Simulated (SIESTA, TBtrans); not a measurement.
# Green-function transport: 3 layers of Ni in Cu(100), on the host's in-plane sites (relaxed at zero bias, lead layers held), part 3 of 3

Which level of theory is enough for the transmission of 3 layers of Ni in Cu(100), on the host's in-plane sites (relaxed at zero bias, lead layers held)? The current runs along the third cell vector; the first and last atoms are layers of the leads.

SIESTA 5.4.2 and TBtrans 5.4.2; PBE, numerical atomic orbitals (DZP), PseudoDojo norm-conserving files converted to PSML; other levels are named step by step (the session's first sound run).

So far, conductance (G₀): step 5 (transmission at zero bias, case PBE, DZP, periodic) 0.637.

In doubt: a PseudoDojo file used here is known to give poor structures and forces (steps 6, 7), which bears on pressures, cells, forces and phonons.

## 6. Self-consistent junction, 0 V, case basis SZP

This step: PBE, numerical atomic orbitals (SZP), PseudoDojo norm-conserving files converted to PSML; periodic run of the junction (SIESTA 5.4.2).

Changed here: basis SZP. A smaller basis is cheaper as a rule and a larger one more complete; the conductance shows what that is worth. The electrode was run again at this level first.

Input file DEV.fdf:

```
SystemLabel DEV
NumberOfAtoms 16
NumberOfSpecies 2
%block ChemicalSpeciesLabel
  1 29 Cu
  2 28 Ni
%endblock ChemicalSpeciesLabel
LatticeConstant 1.0 Ang
%block LatticeVectors
  2.573869 0.000000 0.000000
  0.000000 2.573869 0.000000
  0.000000 0.000000 28.597607
%endblock LatticeVectors
AtomicCoordinatesFormat Ang
%block AtomicCoordinatesAndAtomicSpecies
  0.000000 0.000000 0.910000 1
  1.286934 1.286934 2.730000 1
  0.000000 0.000000 4.550000 1
  1.286934 1.286934 6.370000 1
  -0.000000 -0.000000 8.197187 1
  1.286934 1.286934 9.980935 1
  -0.000000 -0.000000 11.739713 2
  1.286934 1.286934 13.390673 2
  -0.000000 -0.000000 15.036619 2
  1.286934 1.286934 16.795898 1
  -0.000000 -0.000000 18.579275 1
  1.286922 1.286922 20.403825 1
  0.000000 0.000000 22.227607 1
  1.286934 1.286934 24.047607 1
  0.000000 0.000000 25.867607 1
  1.286934 1.286934 27.687607 1
%endblock AtomicCoordinatesAndAtomicSpecies
%block DM.InitSpin
  7 0.70
  8 0.70
  9 0.70
%endblock DM.InitSpin
XC.Functional GGA
XC.Authors PBE
PAO.BasisSize SZP
PAO.EnergyShift 0.01 Ry
PAO.SplitNorm 0.15
Mesh.Cutoff 300 Ry
ElectronicTemperature 300 K
Spin polarized
MaxSCFIterations 200
SCF.MustConverge true
SCF.DM.Tolerance 0.0001
SCF.H.Tolerance 0.001 eV
SCF.Mixer.Method Pulay
SCF.Mixer.Weight 0.05
SCF.Mixer.History 10
WriteMullikenPop 1
%block kgrid.MonkhorstPack
  10 0 0 0.0
  0 10 0 0.0
  0 0 2 0.0
%endblock kgrid.MonkhorstPack
%block TS.Elecs
  Left
  Right
%endblock TS.Elecs
%block TS.Elec.Left
  HS ELEC.TSHS
  DM-init bulk
  chemical-potential Left
  semi-inf-direction -A3
  electrode-position 1
  bulk true
  Eta 0.0001 eV
  Out-of-core true
  tbt.Out-of-core false
%endblock TS.Elec.Left
%block TS.Elec.Right
  HS ELEC.TSHS
  DM-init bulk
  chemical-potential Right
  semi-inf-direction +A3
  electrode-position end -1
  bulk true
  Eta 0.0001 eV
  Out-of-core true
  tbt.Out-of-core false
%endblock TS.Elec.Right
%block TS.ChemPots
  Left
  Right
%endblock TS.ChemPots
%block TS.ChemPot.Left
  mu V/2
  contour.eq
    begin
      C-Left
      T-Left
    end
%endblock TS.ChemPot.Left
%block TS.Contour.C-Left
  part circle
  from -130.0 eV + V/2 to -10 kT + V/2
  points 40
  method g-legendre
%endblock TS.Contour.C-Left
%block TS.Contour.T-Left
  part tail
  from prev to inf
  points 10
  method g-fermi
%endblock TS.Contour.T-Left
%block TS.ChemPot.Right
  mu -V/2
  contour.eq
    begin
      C-Right
      T-Right
    end
%endblock TS.ChemPot.Right
%block TS.Contour.C-Right
  part circle
  from -130.0 eV - V/2 to -10 kT - V/2
  points 40
  method g-legendre
%endblock TS.Contour.C-Right
%block TS.Contour.T-Right
  part tail
  from prev to inf
  points 10
  method g-fermi
%endblock TS.Contour.T-Right
TS.Elecs.Neglect.Principal true
TS.Contours.Eq.Pole 2.5 eV
%block TS.Contours.nEq
  neq
%endblock TS.Contours.nEq
%block TS.Contour.nEq.neq
  part line
  from -|V|/2 - 5 kT to |V|/2 + 5 kT
  delta 0.02 eV
  method mid-rule
%endblock TS.Contour.nEq.neq
Diag.ParallelOverK true
SaveElectrostaticPotential true
DM.UseSaveDM true
SolutionMethod diagon
TS.HS.Save true
```

Command:

```
$ OMP_NUM_THREADS=1 mpirun -n 4 siesta DEV.fdf > szp.scf0.out
```

Log:

```text
[...]
initatomlists: Number of atoms, orbitals, and projectors:     16   208   288
siesta: k-grid: Number of k-points = 116
Attempting to read DM from file... Failed...
InitMesh: MESH = 30 x 30 x 300 = 270000
[...]
iscf     Eharris(eV)        E_KS(eV)     FreeEng(eV)     dDmax    Ef(eV) dHmax(eV)
[...]
scf:   37   -80746.060418   -80746.060409   -80746.077821  0.000077 -1.483869  0.008698
   scf:   38   -80746.060445   -80746.060427   -80746.077822  0.000190 -1.484012  0.001197
   scf:   39   -80746.060425   -80746.060426   -80746.077822  0.000010 -1.483985  0.002701
   scf:   40   -80746.060434   -80746.060430   -80746.077823  0.000046 -1.484018  0.000842
[...]
SCF Convergence by DM+H criterion
max |DM_out - DM_in|         :     0.0000462748
max |H_out - H_in|      (eV) :     0.0008419338
SCF cycle converged after 40 iterations
siesta:         Total =  -80746.060430
siesta:         Fermi =      -1.484018
Job completed
```

Wall time 2.3 min (4 MPI ranks of Arm Neoverse V1, shared host); peak memory 0.83 GiB.

This step gave:

| Quantity | Value |
| --- | --- |
| free energy | -80746.0778 eV |
| Fermi energy | -1.484 eV |
| orbitals | 208 |

Mulliken moment by atom:

```csv
atom,Mulliken moment (μB)
Cu1,0.005
Cu2,0.004
Cu3,0.004
Cu4,0.001
Cu5,-0.001
Cu6,-0.029
Ni7,0.590
Ni8,0.703
Ni9,0.591
Cu10,-0.029
Cu11,-0.001
Cu12,0.001
Cu13,0.003
Cu14,0.004
Cu15,0.005
Cu16,0.005
```

The largest force on an atom between the electrode layers is 0.39 eV/Å.

## 7. Transmission at zero bias, case basis SZP

This step: PBE, numerical atomic orbitals (SZP), PseudoDojo norm-conserving files converted to PSML; Hamiltonian of the periodic cell between leads' self-energies (TBtrans 5.4.2).

Input file TBT.fdf:

```
TS.Voltage 0 eV
TBT.HS DEV.TSHS
%block TBT.k
  20 0 0 0.0
  0 20 0 0.0
  0 0 1 0.0
%endblock TBT.k
%block TBT.Contour.line
  from -1.02 eV to 1.02 eV
  delta 0.04 eV
  method mid-rule
%endblock TBT.Contour.line
TBT.T.Bulk true
TBT.DOS.Gf true
TBT.T.Eig 0
TBT.Elecs.Eta 0.0001 eV
%include DEV.fdf
```

Command:

```
$ OMP_NUM_THREADS=1 mpirun -n 4 tbtrans TBT.fdf > szp.tbt0.out
```

Log:

```text
[set-up: chosen lines alone; mixer, timer, moment and ruler lines and repeats of a warning are left out throughout]
                           *  WELCOME TO TBtrans  *
reinit: Reading from file TBT.fdf
reinit: System Label: DEV
tbt: Number of transport k-points = 202
tbt: Electronic temperature (reference)             =  300.0000 K
tbt: No applied bias
tbt:           >> Electrodes <<
tbt: >> Left
tbt:   Chemical shift                               =    0.000000 eV
tbt:   Electronic temperature                       =  300.000000 K
[...]
Left principal cell is perfect!
 Right principal cell is perfect!
Region (8): [A]-device
  [ 5 -- 12 ]
  [ 1 -- 4 ]
  [ 5 -- 8 ]
  [ 13 -- 16 ]
  [ 9 -- 12 ]
Region (3): [TRI] device region
tbt: [memory] sum of electrode and sparse: 3.554 MB
tbt: Estimated file size of DEV.TBT_UP.nc: 8.302 MB
[...]
Currents (ensure entire Fermi function window):
Left -> Right, V [V] / I [A]:  0.00000     V /  0.00000     A
Left -> Right, V [V] / P [W]:  0.00000     V /  0.00000     W
[...]
tbt: Estimated file size of DEV.TBT_DN.nc: 8.302 MB
[...]
Currents (ensure entire Fermi function window):
Left -> Right, V [V] / I [A]:  0.00000     V /  0.00000     A
Left -> Right, V [V] / P [W]:  0.00000     V /  0.00000     W
```

It took 98 s on 4 MPI ranks; peak memory 0.25 GiB.

This step gave:

```yaml
transmission_of_spin_up: 0.8308
transmission_of_spin_down: 0.4696
open_channels_spin_up: 0.9121
open_channels_spin_down: 0.9121
conductance: 0.6534 G₀
conductance_per_area: 7.64e14 S/m²
```

Each spin. Transmission against energy, zero at the Fermi level:

```csv
energy (eV),up,down
-1.000,0.434,0.284
-0.920,0.521,0.292
-0.880,0.514,0.307
-0.800,0.579,0.308
-0.720,0.498,0.335
-0.640,0.494,0.395
-0.600,0.566,0.437
-0.520,0.671,0.507
-0.440,0.732,0.528
-0.360,0.751,0.547
-0.320,0.753,0.560
-0.240,0.757,0.585
-0.160,0.763,0.565
-0.120,0.748,0.542
-0.040,0.812,0.490
0.000,0.831,0.470
0.040,0.845,0.465
0.120,0.860,0.467
0.160,0.863,0.517
0.240,0.867,0.722
0.320,0.870,0.739
0.360,0.879,0.750
0.440,0.889,0.768
0.520,0.892,0.820
0.600,0.896,0.861
0.640,0.890,0.853
0.720,0.886,0.850
0.800,0.873,0.836
0.880,0.880,0.840
0.920,0.898,0.845
1.000,0.912,0.857
```

The conductance is 0.653 G0, 2.6 % over that of the case PBE, DZP, periodic. Per area that is a resistance of 0.00131 Ω µm².

## 8. Levels compared

This step: transmission of one junction over levels of basis, functional and code, with cost (SIESTA post-processed).

The levels are set side by side. They share one geometry, unless a row names other leads, so they differ by the settings that each row names.

Times from shared hosts. Ladder, by row:

```csv
level,program,"T at E_F, sum over listed spins",conductance (G0),r.m.s. of T(E) from the first row,"core-minutes, all zero-bias steps"
"PBE, DZP, periodic",TBtrans,1.253,0.6369,0,40.19
basis SZP,TBtrans,1.3,0.6534,0.04172,16.76
```

1e-10 stands for smaller values and for energies where a level's lead has no channel. Table of transmission by energy, zero at the Fermi level:

```csv
energy (eV),"PBE, DZP, periodic",basis SZP
-1.000,0.717,0.718
-0.920,0.873,0.812
-0.800,0.979,0.886
-0.720,0.919,0.833
-0.600,1.02,1.00
-0.520,1.19,1.18
-0.440,1.20,1.26
-0.320,1.31,1.31
-0.240,1.38,1.34
-0.160,1.33,1.33
-0.040,1.27,1.30
0.000,1.25,1.30
0.040,1.29,1.31
0.160,1.40,1.38
0.240,1.60,1.59
0.320,1.62,1.61
0.440,1.65,1.66
0.520,1.68,1.71
0.600,1.72,1.76
0.720,1.72,1.74
0.800,1.69,1.71
0.920,1.73,1.74
1.000,1.75,1.77
```

## 9. Summary of results

```yaml
conductance_pbe_dzp_periodic: 0.637 G₀
conductance_basis_szp: 0.653 G₀
largest_force_component_left_on_a_free_atom_in_the_relaxation_shown_at_its_settings: 0.0792 eV/Å
```

In words: The conductance is 0.637 G0 by PBE, DZP, periodic and spans 0.637 (PBE, DZP, periodic) to 0.653 G0 (basis SZP) over the 2 levels of the ladder counted here; side tests aren't counted. So the choice hardly matters here. In the case PBE, DZP, periodic the junction passes 71 % of what the lead's channels allow. Its spin polarisation (up − down)/(up + down) at the Fermi level is 24 %, and it runs from 19 to 27 % within 0.08 eV. Among rungs that give a conductance the cost spans 17 to 40 core-minutes on shared hosts, where costs within about 30 % count as alike and the number of cycles enters too; among the ladder's rungs the cheapest within 10 % of the conductance by PBE, DZP, periodic is basis SZP, a match at the Fermi level that need not hold over the whole curve. The transverse mesh and the energy step were not refined, so the conductance is not shown to be converged. The film keeps the host's in-plane lattice and layer stacking, a strained phase that need not be stable. Of the session's 8 records, 1 is not shown: repeated electrode runs and relaxations, cycles of the same form as earlier ones, some side tests of settings, or summaries that rest on unsound runs.

[Logs are printed without paths, hosts, clocks, repeated set-up lines and the standing remarks that a program may print on its own settings, such as how far it seeks lower states.]

[Hosts, paths, dates, database ids (printed as entryN), source tags and the programs' standing remarks are cut or masked in the printed files.]

[The hand estimate by Mott's formula is printed only where it lies within 25 % of the full integral.]
